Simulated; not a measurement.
# How the conductance of TiC/MgO/NbN changes with thickness, part 3 of 7

How fast does the current through TiC/MgO/NbN fall with each added layer? The lower electrode is TiC rock salt(111), the upper one NbN rock salt(111); the barrier is MgO rock salt(111) (O and Mg faces). In the first transport cell, after relaxation, the nearest pair of electrode and barrier is C–O at 1.33 Å, along the normal, at the lower face and Nb–Mg at 3.12 Å, at a slant, at the upper one. All share a net of side 3.033 Å, which strains the lower electrode by -0.9 %, the upper one by -3.0 % and the barrier by +0.9 %, against typed lattice constants near PBE's. The first steps treat the bulk electrodes alone.

PBE DFT, plane waves, PAW files (the session's first sound run).

So far. Step 4 (Relaxing the interfaces): The largest force component on a free atom ends at 0.033 eV/Å. At one or more of this run's solves the program warned of density in the dipole ramp over its bound, where dipole, forces and levels can be off.

**5. Transmission over a wide range of energy**

This step: PBE DFT, plane waves, PAW files; ballistic transmission by layer matching between semi-infinite leads.

System of this step: TiC/MgO/NbN. The cell holds 36 atoms: 8 C, 7 Ti, 3 O, 3 Mg, 8 Nb and 7 N. Cell: a = 3.033 Å, b = 3.033 Å, c = 60.355 Å, α = 90.0°, β = 90.0°, γ = 120.0°. Regions: left electrode, 15 atoms (8 C and 7 Ti); barrier, 6 atoms (3 O and 3 Mg); right electrode, 15 atoms (8 Nb and 7 N). Vacuum lies along c.

The relaxed core is set between ideal electrode layers (this cell holds 6 atomic planes between the electrodes; where that differs from the relaxed slab, whole periods were copied in or cut out without a new relaxation), which the solver continues as semi-infinite leads. A wide energy window on a coarse mesh (12×12) shows where the Fermi level lies against the barrier's bands; the projected density of states shows how far the metals' states reach in.

File input.yaml:

```yaml
crystal:
  lattice:
    - [3.033, 0.0, 0.0]
    - [-1.5165, 2.6266550497, 0.0]
    - [0.0, 0.0, 60.3548238874]
  atoms:
    - { symbol: C, position: [0.66666667, 0.33333333, 0.1159807874] }
    - { symbol: Ti, position: [0.0, 0.0, 0.1368272689] }
    - { symbol: C, position: [0.33333333, 0.66666667, 0.1576737505] }
    - { symbol: Ti, position: [0.66666667, 0.33333333, 0.178520232] }
    - { symbol: C, position: [0.0, 0.0, 0.1993667135] }
    - { symbol: Ti, position: [0.33333333, 0.66666667, 0.220213195] }
    - { symbol: C, position: [0.66666667, 0.33333333, 0.2410596765] }
    - { symbol: Ti, position: [0.0, 0.0, 0.261906158] }
    - { symbol: C, position: [0.33333333, 0.66666667, 0.2827526395] }
    - { symbol: Ti, position: [0.66666667, 0.33333333, 0.303599121] }
    - { symbol: C, position: [0.0, 0.0, 0.3244456025] }
    - { symbol: Ti, position: [0.33333333, 0.66666667, 0.3452920841] }
    - { symbol: C, position: [0.66666667, 0.33333333, 0.3661385656] }
    - { symbol: Ti, position: [0.0, 0.0, 0.3869850471] }
    - { symbol: C, position: [0.33333333, 0.66666667, 0.411676059] }
    - { symbol: O, position: [0.33333333, 0.66666667, 0.4337259373] }
    - { symbol: Mg, position: [0.66666667, 0.33333333, 0.4522470915] }
    - { symbol: O, position: [0.0, 0.0, 0.4721583824] }
    - { symbol: Mg, position: [0.33333333, 0.66666667, 0.4930401781] }
    - { symbol: O, position: [0.66666667, 0.33333333, 0.5127319685] }
    - { symbol: Mg, position: [0.0, 0.0, 0.5341761993] }
    - { symbol: Nb, position: [0.33333333, 0.66666667, 0.5769374605] }
    - { symbol: "N", position: [0.66666667, 0.33333333, 0.5981756447] }
    - { symbol: Nb, position: [0.0, 0.0, 0.6201636115] }
    - { symbol: "N", position: [0.33333333, 0.66666667, 0.6421515782] }
    - { symbol: Nb, position: [0.66666667, 0.33333333, 0.664139545] }
    - { symbol: "N", position: [0.0, 0.0, 0.6861275117] }
    - { symbol: Nb, position: [0.33333333, 0.66666667, 0.7081154785] }
    - { symbol: "N", position: [0.66666667, 0.33333333, 0.7301034453] }
    - { symbol: Nb, position: [0.0, 0.0, 0.752091412] }
    - { symbol: "N", position: [0.33333333, 0.66666667, 0.7740793788] }
    - { symbol: Nb, position: [0.66666667, 0.33333333, 0.7960673455] }
    - { symbol: "N", position: [0.0, 0.0, 0.8180553123] }
    - { symbol: Nb, position: [0.33333333, 0.66666667, 0.840043279] }
    - { symbol: "N", position: [0.66666667, 0.33333333, 0.8620312458] }
    - { symbol: Nb, position: [0.0, 0.0, 0.8840192126] }
kpoints:
  mp_grid: { grid: [12, 12, 1] }
scf:
  occupations: { method: fermi_dirac, width: 0.1 }
  max_iter: 150
hamiltonian:
  xc: pbe
output:
  transmission:
    kmesh: [12, 12]
    e_range: [-2, 3]
    de: 0.1
    leads: [[6, 8], [28, 30]]
  dos: { projected: true, e_range: [-6, 5], de: 0.05 }
  write_potential: true
  write_density: true
  volumetric_format: npy
  elf: true
```

Command:

```bash
$ dft run input.yaml --threads 4 --pin off --max-ram 12288MiB --backend cpu --events-out ev --progress --plain --runs-dir out
```

Numbers of over 12 decimals in the logs are rounded to 6 here.

Log:

```text
[...]
Crystal: 36 atoms, lattice volume = 480.825 Å³
Basis set: ecut = 420 eV, 9273 PW (Γ)
Bands: 188, of which v1, the nominal top of the filled ones, is band 152 counted from 1 (151 counted from 0)
Symmetry: 6 space group operations
[...]
k-points: 19 of 144 (time reversal used)
[...]
SCF iter   1: F=—  HF=-66111.068954 eV  |F-HF|=—  |Δ(HF+E_count)|=         —  Δρ=2.87e-2  dr2=6.97e2  ethr=1.77e-3  ⟨swp⟩=7.7  Hψ=16348  notcnv=0
[...]
SCF iter  13: F=-66109.424000 eV  HF=-66109.424000 eV  |F-HF|=3.63e-8  |Δ(HF+E_count)|=   4.89e-9  Δρ=1.67e-6  dr2=4.84e-8  ethr=3.30e-11  ⟨swp⟩=12.9  Hψ=9776  notcnv=0
SCF 1 converged in 13 iterations: F = -66109.424000 eV  dr2 = 4.84e-8
[...]
transmission: 101 of 1007 steps passed
transmission: 204 of 1007 steps passed
[...]
transmission: 1007 of 1007 steps passed
WARN: The output density's exchange-correlation potential varies sharply where the density is thin. Do not read a vacuum level from v_tot or v_xc, or from such a field of the output density. On a cell that repeats whose density bears no net charge and no dipole along the vacuum's axis use v_es (v_loc + v_h of the components); under efield.dipole_correction with no amplitude use v_es + v_field, which holds any externa [...]
SCF converged after 13 iterations
Free energy (F): -66109.424000 eV
[...]
Internal energy: -66108.922995 eV  (E = F + TS)
E sigma→0 (E₀):  -66109.173497 eV
Entropy (-TS):   -0.501004 eV (-13.917 meV/atom)
Fermi energy:    11.652463 eV
[...]
--- Band table (eV; the first three rows and the last of 19) ---
  k-point 0: bands = [... 148 lower, 11.3639, 11.3639, 11.4616, 11.6522, 11.6522, 11.7469, 11.7469, 11.9293, ... 32 higher]
  k-point 1: bands = [... 148 lower, 11.2287, 11.2794, 11.5349, 11.5421, 11.5781, 11.6025, 11.8311, 11.8633, ... 32 higher]
  k-point 2: bands = [... 148 lower, 11.2184, 11.2196, 11.4140, 11.4280, 11.4756, 11.6708, 11.7668, 11.8736, ... 32 higher]
  k-point 18: bands = [... 148 lower, 11.3851, 11.4512, 11.5278, 11.5384, 12.0781, 12.2029, 12.2367, 12.4686, ... 32 higher]
--- Transmission ---
  basis      : 73 plane waves across, 53 finite elements along
  points     : 19, standing for a mesh of 12 x 12
  energies   : 51 from -2.000000 to 3.000000 eV about the Fermi level, 0.100000 eV apart; the leads are filled to 0.000000 eV, and channels, transmission and decay are at 0.000000 eV
  crystal 0  : Ti1C1, at the sites [6, 8], period 2.5164 Å, over 17.61 Å; its Hamiltonian steps by up to 33.1 meV: too much for a lead, lay more layers or, if its atoms are ordered, name the step of that order
    offset         : up to 0.0000 Å between an atom of the period and one for which it stands
    channels       : 3.541667e-1 a spin
    conductance    : none, the energies end too early or step too widely for 300 K: set another output.transmission.e_range or a lower de, or, where they end at an eighth of basis.ecutwfc, a higher one
    slowest decay  : 0.0952 /Å at (0.3333, 0.0833)
  crystal 1  : Nb1N1, at the sites [28, 30], period 2.6542 Å, over 18.58 Å; its Hamiltonian steps by up to 12.0 meV
[...]
channels       : 1.750000e0 a spin
[...]
slowest decay  : 0.0101 /Å at (0.3333, 0.3333)
  junction   : crystal 0 to crystal 1, 15.71 to 42.59 Å
    transmission   : 4.744333e-5 a spin
[...]
```

Elapsed: 3.4 min, on 4 threads of Arm Neoverse V1, shared host; peak memory 3.3 GiB.

This run has no spin polarisation although its electron count is odd.

Numbers from this step:

```
free energy                                         : -66109.4240 eV
Fermi energy                                        : 11.65 eV
level to which the leads are filled                 : 0 eV from the Fermi level
transmission at the Fermi level (a spin, zone mean) : 4.74e-5
channels of the lower lead                          : 0.3542
channels of the upper lead                          : 1.75
potential step in the lower lead                    : 33.1 meV
potential step in the upper lead                    : 12 meV
```

One spin. Transmission, zone mean against energy, zero at the Fermi level:

```csv
energy (eV),"transmission, zone mean"
-2.00,9.8e-4
-1.80,4.3e-4
-1.70,1.5e-4
-1.50,9.6e-4
-1.40,0.0128
-1.30,0.00109
-1.10,4.3e-4
-1.00,2.2e-4
-0.80,5.7e-4
-0.60,3.2e-5
-0.40,7.4e-5
-0.30,4.2e-5
-0.10,2.7e-5
0.00,4.7e-5
0.10,5.3e-5
0.20,5.1e-5
0.40,7.9e-5
0.60,2.3e-4
0.80,3.7e-4
0.90,3.1e-4
1.10,3.1e-4
1.30,4.4e-4
1.40,8.8e-4
1.60,5.9e-4
1.80,6.6e-4
2.00,0.0239
2.10,0.00756
2.30,0.0152
2.50,0.0424
2.70,0.0324
2.80,0.0352
3.00,0.0729
```

One spin. Table of open channels, zone mean by energy, zero at the Fermi level:

```
energy (eV)  lower lead  upper lead
      -2.00        1.94       0.903
      -1.80        1.52       0.903
      -1.50        1.42        1.08
      -1.30        1.17        1.25
      -1.00       0.958        1.29
      -0.80       0.875        1.54
      -0.60       0.542        1.46
      -0.30       0.417        1.58
      -0.10       0.354        1.71
       0.00       0.354        1.75
       0.10       0.292        1.68
       0.40       0.542        1.85
       0.60       0.576        2.01
       0.90       0.854        1.99
       1.10       0.965        1.95
       1.30        1.01        1.65
       1.60        1.26        1.60
       1.80        1.35        1.45
       2.00        1.31        1.58
       2.30        1.47        1.56
       2.50        1.76        1.18
       2.80        1.78        1.26
       3.00        1.92       0.993
```

Transmission over k1 and k2. At 0.0000 eV from the Fermi level.

Ten even steps from '0' (0.00 × 1e-4) to '9' (4.78 × 1e-4):
```
090000900000
003000300000
000100100000
000000000000
000006600000
093106960139
000000660000
000000000000
000000100100
000000300030
000000900009
000000000000
```
Columns: k1 (b1) from -0.5 to 0.417; rows upwards: k2 (b2) from -0.5 to 0.417.

Open channels of the lower lead over k1 and k2. At 0.0000 eV from the Fermi level.

Ten even steps from '0' (0.00) to '9' (3.00):
```
030000300000
003000300000
000300300000
000030300000
000009900000
633339993333
000000990000
000000303000
000000300300
000000300030
000000300003
600000600000
```
Columns: k1 (b1) from -0.5 to 0.417; rows upwards: k2 (b2) from -0.5 to 0.417.

Open channels of the upper lead over k1 and k2. At 0.0000 eV from the Fermi level.

Ten even steps from '_' (0.00) to '@' (3.00):
```
------****--------****--
**----**--**----****__**
--****@@****@@****--****
****--**@@@@@@**--****--
----****@@@@@@@@****----
------@@@@@@@@@@@@@@----
------****@@@@@@@@****--
**--****--**@@@@@@**--**
--****--****@@****@@****
****__****----**--**----
----****--------****----
----**--**------**--**--
```
Columns: k1 (b1) from -0.5 to 0.417; rows upwards: k2 (b2) from -0.5 to 0.417.

Projected DOS an atom over height of the atomic layer and energy from the Fermi level. Layers: C Ti C Ti C Ti C Ti C Ti C Ti C Ti C O Mg O Mg O Mg Nb N Nb N Nb N Nb N Nb N Nb N Nb N Nb; projections on atoms miss part of the total, and the computed bands can run out at the top of the range; a column is the mean of 3 neighbouring layers, the last of those left over.

Ten even steps from '0' (0.00 states/eV) to '9' (1.42 states/eV), each cell a mean:
```
253530095857
242430064648
132320064749
122330054636
211230052435
710120052435
300130062426
311130032327
411130031213
322230052223
433330031112
656530041212
698940021112
578750021111
545540010000
223210100000
244423300000
233328601010
122215412221
011103233333
000005345455
000015179997
```
Columns: height of the atomic layer (Å) from 8.26 to 52.0 (not evenly spaced); rows upwards: energy from the Fermi level (eV) from -6 to 2.3.

ELF in the ca plane at fractional y = 0.000, with atoms of Ti and C and O and Mg and Nb and N within 0.2 Å of it. It is the smooth field of the valence electrons, not physical close to the nuclei.

Ten even steps from '0' (0.02) to '9' (0.81), each cell a mean:
```
69879940000044422777642114967841112379569622
27999610132012204643221222588522211137997311
02565100367410136322321463122246412322542232
00010000488731365313532576322478513531111452
00232000488621255312432575211367513421221342
15898300255200015422211342255224311225874221
49999830011034413765432213889721211259898421
69748940000142422788752115934951112488249732
```
Columns run along c (16.0 Å, from fractional 0.46 to 0.72 of the cell), rows up along a (3.0 Å). Atoms in or near the plane, at fractional coordinates: O at (0.47, 0.00), Mg at (0.53, 0.00), Nb at (0.62, 0.00), N at (0.69, 0.00).

Valence density in the ca plane at fractional y = 0.000, with atoms of Ti and C and O and Mg and Nb and N within 0.2 Å of it. It is the smooth field of the valence electrons, not physical close to the nuclei.

Ten steps, logarithmic in the rise over the least value, from '0' (0 e/Å³) to '9' (23 e/Å³), each cell a mean:
```
23443210011477631000000013576310000158841011
12332111111245421100000002343210000013310011
11221111122111111111111000111100111100000011
21111222222111112211221100000001122110000012
11111122222111111111121100010001122110000012
12222111111223211110110001222100011111100011
23443211111366531000000012455210000036620011
23444210001578741000000013676410000169951011
```
Columns run along c (16.0 Å, from fractional 0.31 to 0.58 of the cell), rows up along a (3.0 Å). Atoms in or near the plane, at fractional coordinates: C at (0.32, 0.00), Ti at (0.39, 0.00), O at (0.47, 0.00), Mg at (0.53, 0.00).

Electrostatic potential energy in the ca plane at fractional y = 0.000, with atoms of Ti and C and O and Mg and Nb and N within 0.2 Å of it. With pseudopotentials it is smooth inside the atoms' cores, unlike the true potential.

Ten even steps from '0' (-26 eV) to '9' (18 eV), each cell a mean:
```
99999999999999999998510015888886001788887400
99999999999999999998742247888887646788888631
99999999999999999998876678887667888766788876
99999999999999999988888888776556888655778888
99999999999999999988888888876557888655778888
99999999999999999998864467888777777777888764
99999999999999999998620026888887314788888510
99999999999999999998510015889885000688987400
```
Columns run along c (16.0 Å, from fractional 0.00 to 0.27 of the cell; values clipped at the 3rd and 97th percentile), rows up along a (3.0 Å). Atoms in or near the plane, at fractional coordinates: Ti at (0.14, 0.00), C at (0.20, 0.00), Ti at (0.26, 0.00).

At the Fermi level the transmission is 4.7e-5, as a zone mean for one spin on this coarse mesh. At the Fermi level the layers of this cell's barrier hold from 0.0018 to 0.17 states an eV and atom. In the worse lead the potential repeats within 33 meV, which the program flags as too much for a lead, so G carries that doubt.

[end of part 3 of 7]

[Logs are printed without paths, hosts, clocks, repeated set-up lines and the standing remarks that a program may print on its own settings, such as how far it seeks lower states.]

[Hosts, paths, dates, database ids (printed as entryN), source tags and the programs' standing remarks are cut or masked in the printed files.]
